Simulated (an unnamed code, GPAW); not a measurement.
# Work function of a 7-layer slab of Pt(111) at several levels, part 2 of 3

Aim: the work function of both faces of a 7-layer slab of Pt(111), and its spread over functionals and bases.

GPAW 26.7.0 and the unnamed code; unnamed-code plane waves; slab in vacuum with a dipole correction, relaxation (the session's first sound run).

So far, upper work function (eV): step 2 (relaxation) 5.71.

## Step 3: The slab's potential

The work function is the vacuum plateau of the electrostatic potential less the Fermi level; a dipole layer lets the two faces have plateaus of their own.

This step: GPAW, PAW setups; slab in vacuum (GPAW 26.7.0).

The input, run.py:

```python
import json
import numpy as np
from ase import Atoms
from gpaw import GPAW, PW

slab = Atoms(
    ['Pt', 'Pt', 'Pt', 'Pt', 'Pt', 'Pt', 'Pt'],
    positions=[
        [0.00000, 0.00000, 7.00000],
        [1.38593, 0.80017, 9.26321],
        [2.77186, 1.60033, 11.52643],
        [0.00000, 0.00000, 13.85008],
        [1.38593, 0.80017, 16.17456],
        [2.77186, 1.60033, 18.49731],
        [0.00000, 0.00000, 20.84480]],
    cell=[[2.77186, 0.0, 0.0], [1.38593, 2.4005, 0.0], [0.0, 0.0, 27.57928]],
    pbc=[True, True, False])

slab.calc = GPAW(mode=PW(400), xc='PBE', kpts={'size': (13, 13, 1), 'gamma': True},
                 occupations={'name': 'fermi-dirac', 'width': 0.1}, nbands='160%',
                 convergence={'density': 1e-05}, maxiter=200,
                 poissonsolver={'dipolelayer': 'xy'},
                 symmetry={'tolerance': 1e-3}, txt='slab.txt')
result = {}
energy = slab.get_potential_energy()
fermi = slab.calc.get_fermi_level()
v = slab.calc.get_electrostatic_potential().mean((0, 1)) - fermi
n = slab.calc.get_pseudo_density().mean((0, 1))
L = slab.cell[2, 2]
z = np.arange(len(v)) * L / len(v)
low, high = slab.positions[:, 2].min(), slab.positions[:, 2].max()
below, above = np.interp([low - 4.8, high + 4.8], z, v)
slopes = [np.interp(x, z, np.gradient(v, z)) for x in (low - 4.8, high + 4.8)]
eps = np.array([[slab.calc.get_eigenvalues(k, s) for k in range(len(slab.calc.get_ibz_k_points()))]
                for s in range(slab.calc.get_number_of_spins())]) - fermi
top, bottom = eps[eps < 0].max(), eps[eps > 0].min()
dipole = slab.get_dipole_moment()[2]
print(f'energy {energy:.4f} eV, Fermi level {fermi:.4f} eV, dipole {dipole:.5f} e A')
print(f'potential 4.8 A off the faces, from the Fermi level: lower {below:.4f} eV, upper {above:.4f} eV')
print(f'slope of the potential there: lower {slopes[0]:.5f}, upper {slopes[1]:.5f} eV/A')
print(f'nearest levels on the mesh: {top:.4f} and {bottom:.4f} eV')
print('magnetic moment', round(slab.get_magnetic_moment(), 3))
result.update(energy=energy, fermi=fermi, dipole=dipole, below=below, above=above, slopes=slopes, edges=[top, bottom],
              z=z.tolist(), v=v.tolist(), n=n.tolist(), positions=slab.positions.tolist(),
              forces=slab.get_forces(apply_constraint=False).tolist(), moments=slab.get_magnetic_moments().tolist())
json.dump(result, open('result.json', 'w'))
```

The run is started by

```
> OMP_NUM_THREADS=1 OPENBLAS_NUM_THREADS=1 python run.py
```

The log of the run:

```text
energy -43.5842 eV, Fermi level 4.5231 eV, dipole -0.00177 e A
potential 4.8 A off the faces, from the Fermi level: lower 5.6317 eV, upper 5.6822 eV
slope of the potential there: lower -0.00036, upper 0.00025 eV/A
nearest levels on the mesh: -0.0070 and 0.0113 eV
magnetic moment 0.0
```

This step gave:

| Property | Result |
| --- | --- |
| dipole along the normal | -0.001768 e·Å |
| levels nearest the Fermi level on the mesh | -0.006993, 0.01134 eV from the Fermi level |
| upper work function | 5.682 eV |
| lower work function | 5.632 eV |

The electrostatic potential energy of an electron (without an applied field's), less the Fermi level, planar mean oscillates, so the rows of the table below give means over windows of 2.37 Å about each position, cut where the curve ends. Its maxima inside the range that stand out by 2 % of the span (Å: eV): 8.1: -0.327, 10.3: -0.568, 12.7: 0.0464, 15.0: 0.0539, 17.3: 0.0975, 19.7: 0.505. Its minima: 7.0: -27.0, 9.3: -27.2, 11.5: -27.2, 13.9: -27.0, 16.2: -27.1, 18.5: -27.0, 20.8: -26.7.

Electrostatic potential energy of an electron (without an applied field's), less the Fermi level, planar mean against z; means over each step:

```
z (Å)  electrostatic potential energy of an electron (without an applied field's), less the Fermi level, planar mean (eV)
 1.19                                                                                                                5.63
 3.56                                                                                                                5.61
 5.93                                                                                                               -4.32
 8.29                                                                                                               -12.6
10.67                                                                                                               -12.6
13.04                                                                                                               -11.8
15.41                                                                                                               -11.8
17.77                                                                                                               -11.7
20.14                                                                                                               -11.2
22.52                                                                                                                2.77
24.89                                                                                                                5.68
27.25                                                                                                                5.68
```

The pseudo valence density, planar mean oscillates, so the rows of the table below give means over windows of 2.37 Å about each position, cut where the curve ends. Its maxima inside the range that stand out by 2 % of the span (Å: e/Å³): 6.9: 2.28, 9.3: 2.42, 11.4: 2.29, 13.8: 2.38, 16.2: 2.41, 18.5: 2.40, 20.9: 2.36. Its minima: 8.2: 0.323, 10.3: 0.323, 12.7: 0.295, 15.1: 0.299, 17.2: 0.304, 19.6: 0.286.

The pseudo valence density, planar mean by z; means over each step:

```
z (Å)  pseudo valence density, planar mean (e/Å³)
 1.19                                           0
 3.56                                      8.6e-4
 5.93                                       0.613
 8.29                                        1.11
10.67                                        1.09
13.04                                        1.04
15.41                                        1.04
17.77                                        1.04
20.14                                        1.02
22.52                                       0.145
24.89                                      1.6e-4
```

Force by atom:

```
atom  x (eV/Å)  y (eV/Å)  z (eV/Å)   size
 Pt1     0.000     0.000    -0.527  0.527
 Pt2     0.000     0.000     0.161  0.161
 Pt3     0.000     0.000     0.373  0.373
 Pt4     0.000     0.000     0.002  0.002
 Pt5     0.000     0.000    -0.001  0.001
 Pt6     0.000     0.000     0.008  0.008
 Pt7     0.000     0.000    -0.015  0.015
```

The potential is flat to 3.6e-4 eV/Å where it is read, so the vacuum is wide enough. The geometry is the other program's minimum; here the largest force on a free atom is 0.015 eV/Å.

## Step 4: Self-consistent run: xc = "vdW-DF2"

The same geometry under vdW-DF2, to see how far the functional moves the levels against the vacuum (the van der Waals functionals take revPBE setups).

Changes to run.py since step 3:

```diff
@@ -18,3 +18,3 @@
 
-slab.calc = GPAW(mode=PW(400), xc='PBE', kpts={'size': (13, 13, 1), 'gamma': True},
+slab.calc = GPAW(mode=PW(400), xc='vdW-DF2', kpts={'size': (13, 13, 1), 'gamma': True},
                  occupations={'name': 'fermi-dirac', 'width': 0.1}, nbands='160%',
```

The log of the run:

```text
energy -1146.9547 eV, Fermi level 4.5828 eV, dipole -0.00171 e A
potential 4.8 A off the faces, from the Fermi level: lower 5.8854 eV, upper 5.9343 eV
slope of the potential there: lower -0.00083, upper 0.00072 eV/A
nearest levels on the mesh: -0.0031 and 0.0037 eV
magnetic moment 0.0
```

This step gave:

```yaml
dipole_along_the_normal: -0.001708 e·Å
levels_nearest_the_fermi_level_on_the_mesh: -0.003112, 0.003729 eV from the Fermi level
upper_work_function: 5.934 eV
lower_work_function: 5.885 eV
```

The electrostatic potential energy of an electron (without an applied field's), less the Fermi level, planar mean oscillates, so the rows of the table below give means over windows of 2.37 Å about each position, cut where the curve ends. Its maxima inside the range that stand out by 2 % of the span (Å: eV): 8.1: -0.800, 10.3: -1.03, 12.7: -0.420, 15.0: -0.412, 17.3: -0.371, 19.7: 0.0280. Its minima: 7.0: -27.1, 9.3: -27.3, 11.5: -27.3, 13.9: -27.1, 16.2: -27.2, 18.5: -27.1, 20.8: -26.8.

Electrostatic potential energy of an electron (without an applied field's), less the Fermi level, planar mean against z; means over each step:

z (Å), electrostatic potential energy of an electron (without an applied field's), less the Fermi level, planar mean (eV) and a bar from the least value:
```
     1.19        5.9 ##############################
     3.56        5.9 ##############################
     5.93       -4.3 ##############
     8.29      -12.9 
    10.67      -12.8 
    13.04      -12.1 #
    15.41      -12.0 #
    17.77      -12.0 #
    20.14      -11.5 ##
    22.52        2.8 #########################
    24.89        5.9 ##############################
    27.25        5.9 ##############################
```

The pseudo valence density, planar mean oscillates, so the rows of the table below give means over windows of 2.37 Å about each position, cut where the curve ends. Its maxima inside the range that stand out by 2 % of the span (Å: e/Å³): 6.9: 2.29, 9.3: 2.43, 11.4: 2.30, 13.8: 2.38, 16.2: 2.42, 18.5: 2.41, 20.9: 2.37. Its minima: 8.2: 0.314, 10.3: 0.314, 12.7: 0.286, 15.1: 0.290, 17.2: 0.296, 19.6: 0.278.

Pseudo valence density, planar mean against z; means over each step:

```
z (Å)  pseudo valence density, planar mean (e/Å³)
 1.19                                      2.8e-6
 3.56                                     0.00108
 5.93                                       0.613
 8.29                                        1.11
10.67                                        1.09
13.04                                        1.04
15.41                                        1.04
17.77                                        1.04
20.14                                        1.02
22.52                                       0.145
24.89                                      2.2e-4
```

Force by atom:

```
atom  x (eV/Å)  y (eV/Å)  z (eV/Å)  size
 Pt1      0.00      0.00     -1.82  1.82
 Pt2      0.00      0.00      0.15  0.15
 Pt3      0.00      0.00      0.45  0.45
 Pt4      0.00      0.00      0.00  0.00
 Pt5      0.00      0.00      0.00  0.00
 Pt6      0.00      0.00      0.05  0.05
 Pt7      0.00      0.00      1.17  1.17
```

The upper face's work function is 5.934 eV, against 5.682 eV in the first plane-wave PBE run at this geometry.

## Step 5: Self-consistent run: xc = "LDA"

The same geometry under LDA, to see how far the functional moves the levels against the vacuum.

Changes to run.py since step 4:

```diff
@@ -18,3 +18,3 @@
 
-slab.calc = GPAW(mode=PW(400), xc='vdW-DF2', kpts={'size': (13, 13, 1), 'gamma': True},
+slab.calc = GPAW(mode=PW(400), xc='LDA', kpts={'size': (13, 13, 1), 'gamma': True},
                  occupations={'name': 'fermi-dirac', 'width': 0.1}, nbands='160%',
```

The log of the run:

```text
energy -53.1700 eV, Fermi level 4.1603 eV, dipole -0.00183 e A
potential 4.8 A off the faces, from the Fermi level: lower 6.0171 eV, upper 6.0694 eV
slope of the potential there: lower -0.00026, upper 0.00015 eV/A
nearest levels on the mesh: -0.0048 and 0.0093 eV
magnetic moment 0.0
```

Numbers from this step:

- dipole along the normal: -0.001831 e·Å
- levels nearest the Fermi level on the mesh: -0.004778, 0.009330 eV from the Fermi level
- upper work function: 6.069 eV
- lower work function: 6.017 eV

The upper face's work function is 6.069 eV, against 5.682 eV in the first plane-wave PBE run at this geometry.

## Step 6: Self-consistent run: xc = "revPBE"

The same geometry under revPBE, to see how far the functional moves the levels against the vacuum.

Changes to run.py since step 5:

```diff
@@ -18,3 +18,3 @@
 
-slab.calc = GPAW(mode=PW(400), xc='LDA', kpts={'size': (13, 13, 1), 'gamma': True},
+slab.calc = GPAW(mode=PW(400), xc='revPBE', kpts={'size': (13, 13, 1), 'gamma': True},
                  occupations={'name': 'fermi-dirac', 'width': 0.1}, nbands='160%',
```

The log of the run:

```text
energy -40.0074 eV, Fermi level 4.6126 eV, dipole -0.00176 e A
potential 4.8 A off the faces, from the Fermi level: lower 5.4895 eV, upper 5.5397 eV
slope of the potential there: lower -0.00033, upper 0.00038 eV/A
nearest levels on the mesh: -0.0067 and 0.0106 eV
magnetic moment 0.0
```

Numbers from this step:

```yaml
dipole_along_the_normal: -0.001763 e·Å
levels_nearest_the_fermi_level_on_the_mesh: -0.006722, 0.01061 eV from the Fermi level
upper_work_function: 5.540 eV
lower_work_function: 5.489 eV
```

The upper face's work function is 5.540 eV, against 5.682 eV in the first plane-wave PBE run at this geometry.

## Step 7: Self-consistent run: xc = "RPBE"

The same geometry under RPBE, to see how far the functional moves the levels against the vacuum.

Changes to run.py since step 6:

```diff
@@ -18,3 +18,3 @@
 
-slab.calc = GPAW(mode=PW(400), xc='revPBE', kpts={'size': (13, 13, 1), 'gamma': True},
+slab.calc = GPAW(mode=PW(400), xc='RPBE', kpts={'size': (13, 13, 1), 'gamma': True},
                  occupations={'name': 'fermi-dirac', 'width': 0.1}, nbands='160%',
```

The log of the run:

```text
energy -39.1736 eV, Fermi level 4.6346 eV, dipole -0.00175 e A
potential 4.8 A off the faces, from the Fermi level: lower 5.4695 eV, upper 5.5195 eV
slope of the potential there: lower -0.00048, upper 0.00040 eV/A
nearest levels on the mesh: -0.0066 and 0.0104 eV
magnetic moment 0.0
```

This step gave:

* dipole along the normal: -0.001748 e·Å
* levels nearest the Fermi level on the mesh: -0.006595, 0.01036 eV from the Fermi level
* upper work function: 5.520 eV
* lower work function: 5.470 eV

The upper face's work function is 5.520 eV, against 5.682 eV in the first plane-wave PBE run at this geometry.

## Step 8: OptPBE vdW: xc = "optPBE-vdW"

The same geometry under optPBE-vdW, to see how far the functional moves the levels against the vacuum (the van der Waals functionals take revPBE setups).

Changes to run.py since step 7:

```diff
@@ -18,3 +18,3 @@
 
-slab.calc = GPAW(mode=PW(400), xc='RPBE', kpts={'size': (13, 13, 1), 'gamma': True},
+slab.calc = GPAW(mode=PW(400), xc='optPBE-vdW', kpts={'size': (13, 13, 1), 'gamma': True},
                  occupations={'name': 'fermi-dirac', 'width': 0.1}, nbands='160%',
```

The log of the run:

```text
energy -157.5418 eV, Fermi level 4.4417 eV, dipole -0.00170 e A
potential 4.8 A off the faces, from the Fermi level: lower 5.7815 eV, upper 5.8303 eV
slope of the potential there: lower -0.00060, upper 0.00039 eV/A
nearest levels on the mesh: -0.0013 and 0.0046 eV
magnetic moment 0.0
```

This step gave:

```
dipole along the normal                    : -0.001703 e·Å
levels nearest the Fermi level on the mesh : -0.001275, 0.004646 eV from the Fermi level
upper work function                        : 5.830 eV
lower work function                        : 5.781 eV
```

The upper face's work function is 5.830 eV, against 5.682 eV in the first plane-wave PBE run at this geometry.

## Step 9: Real-space grid: mode = "fd"

A real-space grid is a second complete basis, so it checks the plane-wave result.

Changes to run.py since step 8:

```diff
@@ -3,3 +3,3 @@
 from ase import Atoms
-from gpaw import GPAW, PW
+from gpaw import GPAW
 
@@ -18,3 +18,3 @@
 
-slab.calc = GPAW(mode=PW(400), xc='optPBE-vdW', kpts={'size': (13, 13, 1), 'gamma': True},
+slab.calc = GPAW(mode='fd', h=0.18, xc='PBE', kpts={'size': (13, 13, 1), 'gamma': True},
                  occupations={'name': 'fermi-dirac', 'width': 0.1}, nbands='160%',
```

The log of the run:

```text
energy -44.1333 eV, Fermi level -5.6569 eV, dipole -0.00178 e A
potential 4.8 A off the faces, from the Fermi level: lower 5.6314 eV, upper 5.6821 eV
slope of the potential there: lower -0.00026, upper 0.00031 eV/A
nearest levels on the mesh: -0.0072 and 0.0082 eV
magnetic moment 0.0
```

This step gave:

```
dipole along the normal                    : -0.001783 e·Å
levels nearest the Fermi level on the mesh : -0.007154, 0.008249 eV from the Fermi level
upper work function                        : 5.682 eV
lower work function                        : 5.631 eV
```

The electrostatic potential energy of an electron (without an applied field's), less the Fermi level, planar mean oscillates, so the rows of the table below give means over windows of 2.27 Å about each position, cut where the curve ends. Its maxima inside the range that stand out by 2 % of the span (Å: eV): 8.2: -0.325, 10.4: -0.526, 12.7: 0.0610, 15.0: 0.0461, 17.3: 0.101, 19.7: 0.536. Its minima: 7.0: -26.9, 9.3: -27.2, 11.5: -27.2, 13.9: -27.1, 16.1: -27.1, 18.5: -27.1, 20.9: -26.8.

The electrostatic potential energy of an electron (without an applied field's), less the Fermi level, planar mean by z; means over each step:

z (Å), electrostatic potential energy of an electron (without an applied field's), less the Fermi level, planar mean (eV) and a bar from the least value:
```
     1.14        5.6 ##############################
     3.41        5.6 ##############################
     5.68       -0.6 ###################
     7.95      -12.0 
    10.22      -12.2 
    12.49      -11.4 #
    14.76      -11.4 #
    17.03      -11.4 #
    19.30      -11.1 ##
    21.57       -8.3 #######
    23.84        5.6 ##############################
    26.11        5.7 ##############################
```

The upper face's work function is 5.682 eV, against 5.682 eV in the first plane-wave PBE run at this geometry.

## Step 10: Atomic orbitals: mode = "lcao"

Atom-centred orbitals end a few angstrom from the surface, which tests how much the density's tail matters.

Changes to run.py since step 9:

```diff
@@ -18,4 +18,4 @@
 
-slab.calc = GPAW(mode='fd', h=0.18, xc='PBE', kpts={'size': (13, 13, 1), 'gamma': True},
-                 occupations={'name': 'fermi-dirac', 'width': 0.1}, nbands='160%',
+slab.calc = GPAW(mode='lcao', basis='dzp', h=0.18, xc='PBE', kpts={'size': (13, 13, 1), 'gamma': True},
+                 occupations={'name': 'fermi-dirac', 'width': 0.1}, nbands='120%',
                  convergence={'density': 1e-05}, maxiter=200,
```

The log of the run:

```text
energy -39.9655 eV, Fermi level -5.7341 eV, dipole -0.00175 e A
potential 4.8 A off the faces, from the Fermi level: lower 5.7090 eV, upper 5.7587 eV
slope of the potential there: lower -0.00076, upper 0.00073 eV/A
nearest levels on the mesh: -0.0049 and 0.0092 eV
magnetic moment 0.0
```

Numbers from this step:

```
dipole along the normal                    : -0.001746 e·Å
levels nearest the Fermi level on the mesh : -0.004882, 0.009171 eV from the Fermi level
upper work function                        : 5.759 eV
lower work function                        : 5.709 eV
```

The electrostatic potential energy of an electron (without an applied field's), less the Fermi level, planar mean oscillates, so the rows of the table below give means over windows of 2.27 Å about each position, cut where the curve ends. Its maxima inside the range that stand out by 2 % of the span (Å: eV): 8.2: -0.384, 10.4: -0.558, 12.7: 0.0581, 15.0: 0.0407, 17.3: 0.0902, 19.7: 0.507. Its minima: 7.0: -27.1, 9.3: -27.3, 11.5: -27.3, 13.9: -27.2, 16.1: -27.2, 18.5: -27.2, 20.9: -27.0.

Table of electrostatic potential energy of an electron (without an applied field's), less the Fermi level, planar mean by z; means over each step:

z (Å), electrostatic potential energy of an electron (without an applied field's), less the Fermi level, planar mean (eV) and a bar from the least value:
```
     1.14        5.7 ##############################
     3.41        5.7 ##############################
     5.68       -0.5 ####################
     7.95      -12.1 
    10.22      -12.3 
    12.49      -11.4 #
    14.76      -11.5 #
    17.03      -11.5 #
    19.30      -11.2 ##
    21.57       -8.3 #######
    23.84        5.7 ##############################
    26.11        5.8 ##############################
```

The upper face's work function is 5.759 eV, against 5.682 eV in the first plane-wave PBE run at this geometry.

[end of part 2 of 3]

[Logs are printed without paths, hosts, clocks, repeated set-up lines and the standing remarks that a program may print on its own settings, such as how far it seeks lower states.]

[Hosts, paths, dates, database ids (printed as entryN), source tags and the programs' standing remarks are cut or masked in the printed files.]
